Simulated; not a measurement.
# What other settings do to the phonons of (GaP)1(CuCl)2 [001] superlattice, started as zinc blende, part 2 of 2

Wanted: the effect of changed and faulty phonon settings on (GaP)1(CuCl)2 [001] superlattice, started as zinc blende.

DFT PBEsol, scalar-relativistic, plane waves, PAW.

So far, gap on the k-mesh (eV): step 2 (zone-centre response) 0.161.

The structure was built from a prototype and need not be the compound's stable phase.

**4. Test: SCF threshold 1e-07 eV**

The change under test: SCF threshold 1e-07 eV. Left out, the threshold of a response run is 1e-10 eV or tighter, since second derivatives need a tighter ground state than energies do; the typed value is looser. Against the base run the input also has a 2×2×2 q mesh.

Contents of input.yaml:

```yaml
crystal:
  lattice:
    - [2.7161320141, 2.7161320141, 0.0]
    - [-2.8430426615, 2.8430426615, 0.0]
    - [2.7795873378, -0.0634553237, 7.6714223477]
  atoms:
    - { symbol: Cl, position: [0.7449548937, 0.7550451063, 0.5100902126] }
    - { symbol: Cl, position: [0.0885770485, 0.4114229515, 0.8228459029] }
    - { symbol: Cu, position: [0.3491929581, 0.6508070419, 0.3016140837] }
    - { symbol: Cu, position: [0.6769315084, 0.3230684916, 0.6461369832] }
    - { symbol: Ga, position: [-0.0160280252, 0.0160280252, 0.0320560504] }
    - { symbol: P, position: [0.4063716165, 0.0936283835, 0.187256767] }
kpoints:
  mp_grid: { grid: [8, 8, 8] }
hamiltonian:
  xc: pbesol
scf:
  occupations: { method: gaussian, width: 0.01 }
  convergence: { dr2_threshold: 1.0e-07 }
output:
  eigenvalues: true
phonons:
  method: dfpt
  qmesh: [2, 2, 2]
  temperatures: { t_max: 1000, t_step: 50 }
  qpath:
    path:
      - [[0.0, 0.0, 0.0], [0.0, 0.0, 0.5], [0.46866065, 0.0, 0.73433033]]
      - [[0.53133935, 0.0, 0.26566967], [0.0, 0.0, 0.0], [0.0, 0.53433642, -0.26716821]]
      - [[0.0, 0.46566358, 0.26716821], [0.0, 0.0, 0.5]]
      - [[0.0, 0.0, 0.0], [0.5, 0.0, 0.5], [0.5, 0.5, 0.25], [0.0, 0.5, 0.0], [0.0, 0.0, 0.0], [0.5, 0.5, 0.0], [0.5, 0.5, 0.25]]
    npoints: 10
```

On the command line:

```console
dft run input.yaml --threads 8 --pin off --max-ram 14336MiB --backend cpu --events-out ev --progress --plain --runs-dir out
```

Numbers of over 12 decimals in the logs are rounded to 6 here.

Output:

```text
Warning: phonons: the dynamical matrix that this run interpolates holds no multipole term above the dipole-dipole one, and a site of this crystal is no centre of inversion, so its interpolated transverse optical and acoustic branches and sound speeds can stay off near Gamma, and the density of states and the thermodynamics with them. What a run solves at a wave vector of phonons.qpoints, Gamma apart, where the deck admits one, is free of this, and under fd what a larger phonons.supercell samples
Warning: crystal.symmetry: narrowed to the stabiliser of the run's FFT grids — unitary ops 4 → 1. A phonons.method: dfpt run fills in the rows of the dynamical matrix that it does not solve by its symmetry operations, which is exact only for operations that map its FFT grids onto themselves: filled in by any other, the frequencies could depend on the order in which like atoms are typed, or, by more than the grids' own error, on where the crystal sits among the grids' points. Excluded: 3 operations. The run can therefore solve more perturbations, solve them on more k-points, or both, and cost more. [rest of the remark cut]
Engine: dft, aarch64-unknown-linux-gnu
Pseudopotentials: kind: paw
Pseudopotential: Cl, paw, valence charge 7, recommended cutoff 420 eV (normal), Cl.paw
Pseudopotential: Cu, paw, valence charge 19, recommended cutoff 420 eV (normal), Cu.paw
Pseudopotential: Ga, paw, valence charge 13, recommended cutoff 420 eV (normal), Ga.paw
Pseudopotential: P, paw, valence charge 5, recommended cutoff 420 eV (normal), P.paw
Functional definition: PBEsol
  exchange = pbesol_x
  correlation = pbesol_c
Crystal: 6 atoms, lattice volume = 118.479 Å³
Basis set: ecut = 420 eV, 2341 PW (Γ), exchange–correlation on 54×54×120 points (8 copies of the dense FFT grid, shifted against one another)
Bands: 42, of which v1, the nominal top of the filled ones, is band 35 counted from 1 (34 counted from 0)
Symmetry: 4 space group operations
k-points: 260 of 512 (irreducible under 1 space group operation, time reversal used)
Non-local potential: Cl, projectors of the file, l = 0: 2, l = 1: 2, l = 2: 2
Non-local potential: Cu, projectors of the file, l = 0: 3, l = 1: 2, l = 2: 3, l = 3: 1
Non-local potential: Ga, projectors of the file, l = 0: 2, l = 1: 2, l = 2: 3, l = 3: 1
Non-local potential: P, projectors of the file, l = 0: 2, l = 1: 2, l = 2: 2
PAW form: soft (Blöchl's): semilocal exchange-correlation on the pseudo side does not see the compensation charge
PAW frozen core: Cl, regenerated for the run's functional, and the local potential with it (the file was generated under x = pbe(κ = 0.804, μ = 0.219515), c = pbe(β = 0.066725))
PAW frozen core: Cu, regenerated for the run's functional, and the local potential with it (the file was generated under x = pbe(κ = 0.804, μ = 0.219515), c = pbe(β = 0.066725))
[...]
SCF iter   5: F=—  HF=-19784.206419 eV  |F-HF|=—  |Δ(HF+E_count)|=   5.42e-4  Δρ=5.72e-4  dr2=4.82e-4  ethr=4.23e-6  ⟨swp⟩=2.3  Hψ=16707  notcnv=0  defer=516
SCF iter   6: F=—  HF=-19784.206445 eV  |F-HF|=—  |Δ(HF+E_count)|=   2.60e-5  Δρ=2.18e-4  dr2=7.43e-5  ethr=6.88e-7  ⟨swp⟩=2.0  Hψ=16867  notcnv=0  defer=516
SCF iter   7: F=—  HF=-19784.206463 eV  |F-HF|=—  |Δ(HF+E_count)|=   1.71e-5  Δρ=9.68e-5  dr2=1.48e-5  ethr=1.06e-7  ⟨swp⟩=2.0  Hψ=16845  notcnv=0  defer=516
SCF iter   8: F=—  HF=-19784.206473 eV  |F-HF|=—  |Δ(HF+E_count)|=   1.01e-5  Δρ=7.23e-5  dr2=3.93e-6  ethr=2.12e-8  ⟨swp⟩=2.0  Hψ=17424  notcnv=0  defer=516
SCF iter   9: F=—  HF=-19784.206472 eV  |F-HF|=—  |Δ(HF+E_count)|=   1.91e-7  Δρ=1.41e-5  dr2=3.09e-7  ethr=5.62e-9  ⟨swp⟩=3.0  Hψ=21171  notcnv=0  defer=516
SCF iter  10: F=-19784.206473 eV  HF=-19784.206473 eV  |F-HF|=5.25e-9  |Δ(HF+E_count)|=   1.80e-7  Δρ=3.13e-6  dr2=1.95e-8  ethr=1.43e-10  ⟨swp⟩=14.2  Hψ=79433  notcnv=0
SCF 1 converged in 10 iterations: F = -19784.206473 eV  dr2 = 1.95e-8
[...]
Symmetry: 1 space group operations
k-points: 260 of 512 (time reversal used)
[...]
eigensolver tolerance schedule: the retry pair's looser diagonalisation over-reported the residual by 4890.88 of it (diagonalisation noise at 0.28 of the residual, at the tolerance the schedule requests for it); recorded, not acted on — ethr = c·dr2/N_el stays at c = 1.0e-1
[...]
SCF 2 converged in 2 iterations: F = -19784.206473 eV  dr2 = 1.09e-8
[...]
eigensolver tolerance schedule: the retry pair's looser diagonalisation over-reported the residual by 5464.53 of it (diagonalisation noise at 0.25 of the residual, at the tolerance the schedule requests for it); recorded, not acted on — ethr = c·dr2/N_el stays at c = 1.0e-1
[...]
SCF 3 converged in 7 iterations: F = -19784.206473 eV  dr2 = 3.16e-11
NSCF: frozen V_eff on 119 k-points
DFPT response loops at Γ: preconditioner auto → Resta (q_TF=auto, 2.499 Å⁻¹)  ε∞=19.3 (no band partly filled); β = 1.00, the filter's whole step (`scf.mixing.beta` (0.50) is not read by the response loops at its default; to damp them type it under 1.00, their step now; it binds the ground state too); Broyden in place of MSR1
── the response to a field inside a basis, on 12×12×8 k-points: an SCF that follows is theirs, and a resumed run solves both again ──
Bands: 36, of which v1, the nominal top of the filled ones, is band 35 counted from 1 (34 counted from 0)
k-points: 576
[...]
Eigensolver: Dense (576 Hₖ)
[...]
SCF 1 converged in 5 iterations: F = -19784.176395 eV  dr2 = 9.09e-8
DFPT response loops at Γ: preconditioner auto → Resta (q_TF=auto, 2.499 Å⁻¹)  ε∞=21.9 (no band partly filled); β = 1.00, the filter's whole step (`scf.mixing.beta` (0.50) is not read by the response loops at its default; to damp them type it under 1.00, their step now; it binds the ground state too); Broyden in place of MSR1
NSCF: frozen V_eff on 95 k-points
NSCF: frozen V_eff on 260 k-points
DFPT response loops at q = (0, 0, 0) (fractional): preconditioner auto → Resta (q_TF=auto, 2.499 Å⁻¹)  ε∞=19.3 (no band partly filled); β = 1.00, the filter's whole step (`scf.mixing.beta` (0.50) is not read by the response loops at its default; to damp them type it under 1.00, their step now; it binds the ground state too); Broyden in place of MSR1
```

Run time: 14 min. Hardware: 8 threads of Arm Neoverse N1, shared host; peak memory 6.4 GiB.

The run was cut off at the time limit after its SCF cycle had converged; no result of it is taken.

The program's message: “Warning: rende”

**5. Outcome**

```
highest optical mode at the zone centre (no LO-TO term), base : 433 cm⁻¹
lowest optical zone-centre mode, base                         : -20.6 cm⁻¹
```

**Reading.** With field response on the run was stopped at its time limit after 937 s, which says nothing on the setting. With SCF threshold 1e-07 eV the run was stopped at its time limit after 843 s, which says nothing on the setting. The base run itself has imaginary modes: it ran to its end, but the structure is not a minimum. The starting cell was built on a prototype and not taken from a measurement, so the phase need not exist. These are harmonic frequencies at zero temperature: anharmonic shifts, linewidths and thermal expansion are left out.

[Logs are printed without paths, hosts, clocks, repeated set-up lines and the standing remarks that a program may print on its own settings, such as how far it seeks lower states.]

[Hosts, paths, dates, database ids (printed as entryN), source tags and the programs' standing remarks are cut or masked in the printed files.]
